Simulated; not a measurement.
## What other settings do to the phonons of SnO2 monolayer (1T)

Wanted: the effect of changed and faulty phonon settings on SnO2 monolayer (1T).

Calculated with an electronic-structure code; DFT PBE, scalar-relativistic, plane waves, PAW.

Most raw output is cut from this account.

## 1. Set-up

The cell holds 3 atoms: 1 Sn and 2 O. Its edges and angles: a = 3.228 Å, b = 3.228 Å, c = 28.308 Å, α = 90.0°, β = 90.0°, γ = 120.0°. Vacuum lies along c.

## 2. Linear response at the zone centre

The cell comes from relaxations at this level that are not shown. The zone centre comes first: it holds the modes that light can see, as far as symmetry allows. The response to a homogeneous field gives the Born charges and the dielectric tensor, and its change with displacement the Raman tensors.

The input, input.yaml:

```yaml
crystal:
  lattice:
    - [3.2275255344, 0.0, 0.0]
    - [-1.6137627672, 2.7951191042, 0.0]
    - [0.0, 0.0, 28.308]
  atoms:
    - { symbol: Sn, position: [0.0, 0.0, 0.3532570298] }
    - { symbol: O, position: [0.3333333333, 0.6666666667, 0.3889969845] }
    - { symbol: O, position: [0.6666666667, 0.3333333333, 0.3175170751] }
  periodic: [true, true, false]
kpoints:
  mp_grid: { grid: [12, 12, 1] }
hamiltonian:
  xc: pbe
scf:
  occupations: { method: fixed }
output:
  eigenvalues: true
phonons:
  method: dfpt
  dielectric: true
  raman: true
```

Started as:

```bash
$ dft run input.yaml --threads 8 --pin off --max-ram 14336MiB --backend cpu --events-out ev --progress --plain --runs-dir out
```

It took 5.5 min on 8 threads of Arm Neoverse N1, shared host; peak memory 3.3 GiB.

Numbers from this step:

- gap on the k-mesh: 2.613 eV
- sum-rule residual before enforcement: 3.81e-4 eV/Å²
- miss of the charge sum rule: 7.29e-5 e
- point group: -3m
- area per atom: 3.007 Å²
- highest optical mode at the zone centre (no LO-TO term): 524.2 cm⁻¹
- lowest optical zone-centre mode: 379.8 cm⁻¹
- largest Born charge (third of the trace): 3.267 e

Without the LO-TO term. Patterns of degenerate modes are one choice out of their space. The modes at Γ (shares of kinetic energy by element, %):

```tsv
mode	frequency (cm⁻¹)	symmetry	Sn %	O %
1	0.0	acoustic	79	21
2	0.0	acoustic	79	21
3	0.0	acoustic	79	21
4	379.8	Eu	21	79
5	379.8	Eu	21	79
6	429.5	Eg	0	100
7	429.5	Eg	0	100
8	474.3	A1g	0	100
9	524.2	A2u	21	79
```

Displacements in mode 4 (379.8 cm⁻¹), the largest set to 1:
```
Sn1  0.00 -0.27  0.00
O2   0.00  1.00  0.00
O3   0.00  1.00  0.00
```

Displacements in mode 7 (429.5 cm⁻¹), the largest set to 1:
```
Sn1  0.00  0.00  0.00
O2  -0.01  1.00  0.00
O3   0.01 -1.00  0.00
```

Before it was imposed, the acoustic sum rule was missed by 3.8e-4 eV/Å² and the charge sum rule by 7.3e-5 e. Small misses are needed for a sound result but don't prove that mesh and cutoff are converged. The lowest optical mode is real, 380 cm⁻¹.

## 3. Response at finite wavevector

Stability and thermal properties need the whole zone. Linear response on a 6×6×1 q mesh gives force constants as far as a supercell of that size would, and the tensors from the zone-centre run are typed in so that the long-range dipole term is interpolated apart.

input.yaml, the sections that differ from step 2:

```yaml
phonons:
  method: dfpt
  qmesh: [6, 6, 1]
  temperatures: { t_max: 1000, t_step: 50 }
  qpath:
    path:
      - [0.0, 0.0, 0.0]
      - [0.5, 0.0, 0.0]
      - [0.33333333, 0.33333333, 0.0]
      - [0.0, 0.0, 0.0]
    npoints: 10
  isolated: true
  non_analytic_term:
    high_frequency_dielectric_tensor: [[1.5907, 0.0, 0.0], [0.0, 1.5907, 0.0], [0.0, 0.0, 1.1058]]
    born_effective_charges:
      - { species: Sn, tensor: [[4.5328, 0.0, 0.0], [0.0, 4.5328, 0.0], [0.0, 0.0, 0.734]] }
      - { species: O, tensor: [[-2.2664, 0.0, 0.0], [0.0, -2.2664, 0.0], [0.0, 0.0, -0.367]] }
      - { species: O, tensor: [[-2.2664, 0.0, 0.0], [0.0, -2.2664, 0.0], [0.0, 0.0, -0.367]] }
    source: "zone-centre run at this cell"
# crystal, kpoints, hamiltonian, scf, output: as in step 2
```

It took 8.2 min on 8 threads; peak memory 1.9 GiB.

Numbers from this step:

- sum-rule residual before enforcement: 3.92e-5 eV/Å²
- lowest frequency on the path: 0 cm⁻¹
- highest frequency on the path or at a solved wavevector: 568 cm⁻¹
- mean frequency: 352.3 cm⁻¹
- lowest mode on the q mesh (acoustic modes at Γ apart): 27.38 cm⁻¹
- zero-point energy per atom: 65.54 meV
- heat capacity at 300 K: 19.21 J/(mol atoms K)
- vibrational entropy at 300 K: 19.86 J/(mol atoms K)
- edges of the widest gap between branches, on path and mesh: 263.1, 344.8 cm⁻¹

Frequencies (cm⁻¹) solved at each irreducible wavevector; negative means imaginary. Frequencies by wavevector, by row:

```tsv
q in reciprocal lattice units	star	mode 1	mode 2	mode 3	mode 4	mode 5	mode 6	mode 7	mode 8	mode 9
0 0 0	1	0	0	0	379.8	379.8	429.5	429.5	474.3	524.2
0 0.1667 0	6	27.4	77.2	130	367.2	416.2	448.5	465.1	506.5	562.2
0 0.3333 0	6	75	135.9	228.5	351.6	395.1	446.1	473.2	507.4	563.2
0 -0.5 0	3	95.1	158.4	263.1	344.8	398.6	427.7	482.8	511.7	555.2
0.1667 0.1667 0	6	61.6	139.9	197.3	371.8	400	430.1	471.2	519.5	560.7
0.1667 0.3333 0	12	89.9	185.6	245.7	377	381.5	418.7	494.1	516.7	550.2
0.3333 0.3333 0	2	93.1	233.1	233.1	385.2	385.2	405.3	514.9	514.9	538.1
```

Symmetry leaves 7 wavevectors to solve. The lowest mode among them, the acoustic zeros apart, lies at q = (0, 0.167, 0) and is real, 27.4 cm⁻¹.

## 4. Test: a smaller cell

The change under test: a smaller cell. A smaller cell should stiffen most modes. Against the base run the input also has a 2×2×1 q mesh, its own field response in place of the typed tensors and a cap on SCF iterations.

The input, input.yaml:

```yaml
crystal:
  lattice:
    - [3.0661492577, 0.0, 0.0]
    - [-1.5330746288, 2.655363149, 0.0]
    - [0.0, 0.0, 26.8926]
  atoms:
    - { symbol: Sn, position: [0.0, 0.0, 0.3532570298] }
    - { symbol: O, position: [0.3333333333, 0.6666666667, 0.3889969845] }
    - { symbol: O, position: [0.6666666667, 0.3333333333, 0.3175170751] }
  periodic: [true, true, false]
kpoints:
  mp_grid: { grid: [12, 12, 1] }
hamiltonian:
  xc: pbe
scf:
  occupations: { method: fixed }
  max_iter: 70
output:
  eigenvalues: true
phonons:
  method: dfpt
  dielectric: true
  qmesh: [2, 2, 1]
  temperatures: { t_max: 1000, t_step: 50 }
  qpath:
    path:
      - [0.0, 0.0, 0.0]
      - [0.5, 0.0, 0.0]
      - [0.33333333, 0.33333333, 0.0]
      - [0.0, 0.0, 0.0]
    npoints: 10
  isolated: true
```

Elapsed: 85 s, on 8 threads; peak memory 1.2 GiB; 10 min of CPU time.

The run finished. A setting was moved off its sound value on purpose, so it serves as a test and not as the result.

The fault put into the input: a cell 5 % too short on each side.

## 5. Test: spin polarisation on

The change under test: spin polarisation on. A non-magnetic cell should fall back to the same result. Against the base run the input also has no typed dielectric and Born tensors, no q mesh and Gaussian smearing of 0.05 eV.

The input, input.yaml:

```yaml
crystal:
  lattice:
    - [3.2275255344, 0.0, 0.0]
    - [-1.6137627672, 2.7951191042, 0.0]
    - [0.0, 0.0, 28.308]
  atoms:
    - { symbol: Sn, position: [0.0, 0.0, 0.3532570298], spin: 1.0 }
    - { symbol: O, position: [0.3333333333, 0.6666666667, 0.3889969845] }
    - { symbol: O, position: [0.6666666667, 0.3333333333, 0.3175170751] }
  periodic: [true, true, false]
kpoints:
  mp_grid: { grid: [12, 12, 1] }
hamiltonian:
  xc: pbe
scf:
  occupations: { method: gaussian, width: 0.05 }
output:
  eigenvalues: true
  populations: true
magnetization:
  spin_polarized: true
phonons:
  method: dfpt
```

Wall time 54 s (8 threads); peak memory 1.6 GiB.

This step gave:

| Item | Value |
| --- | --- |
| gap by spin | 2.613, 2.613 eV |
| sum-rule residual before enforcement | 4.84e-5 eV/Å² |

Without the LO-TO term. Patterns of degenerate modes are one choice out of their space. Modes at Γ, with each element's share of the kinetic energy:

```tsv
mode	frequency (cm⁻¹)	symmetry	Sn %	O %
1	0.0	acoustic	79	21
2	0.0	acoustic	79	21
3	0.0	acoustic	79	21
4	379.8	Eu	21	79
5	379.8	Eu	21	79
6	429.5	Eg	0	100
7	429.5	Eg	0	100
8	474.3	A1g	0	100
9	524.2	A2u	21	79
```

With spin polarisation on the modes at Γ move by less than 0.1 cm⁻¹.

## 6. What came out

```json
{"highest optical mode at the zone centre (no LO-TO term), base": "524 cm⁻¹", "lowest optical zone-centre mode, base": "380 cm⁻¹", "highest optical mode at the zone centre (no LO-TO term), spin polarisation on": "524 cm⁻¹", "lowest optical zone-centre mode, spin polarisation on": "380 cm⁻¹"}
```

In words: Of the tests that ran, the largest move (147.0 cm⁻¹) comes with a smaller cell. With a smaller cell the modes at Γ move by up to 147.0 cm⁻¹, and the result is not to be trusted. With spin polarisation on the modes at Γ move by less than 0.1 cm⁻¹. In a sheet or slab the interpolated bending branch near Γ is rough, since the rotational sum rule isn't imposed. Dielectric tensors refer to the cell with its vacuum. Spin-orbit coupling is left out, which can matter for the heavy elements here. The starting cell was built on a prototype and not taken from a measurement. These are harmonic frequencies at zero temperature: anharmonic shifts, linewidths and thermal expansion are left out.

[Logs are printed without paths, hosts, clocks, repeated set-up lines and the standing remarks that a program may print on its own settings, such as how far it seeks lower states.]

[Hosts, paths, dates, database ids (printed as entryN), source tags and the programs' standing remarks are cut or masked in the printed files.]
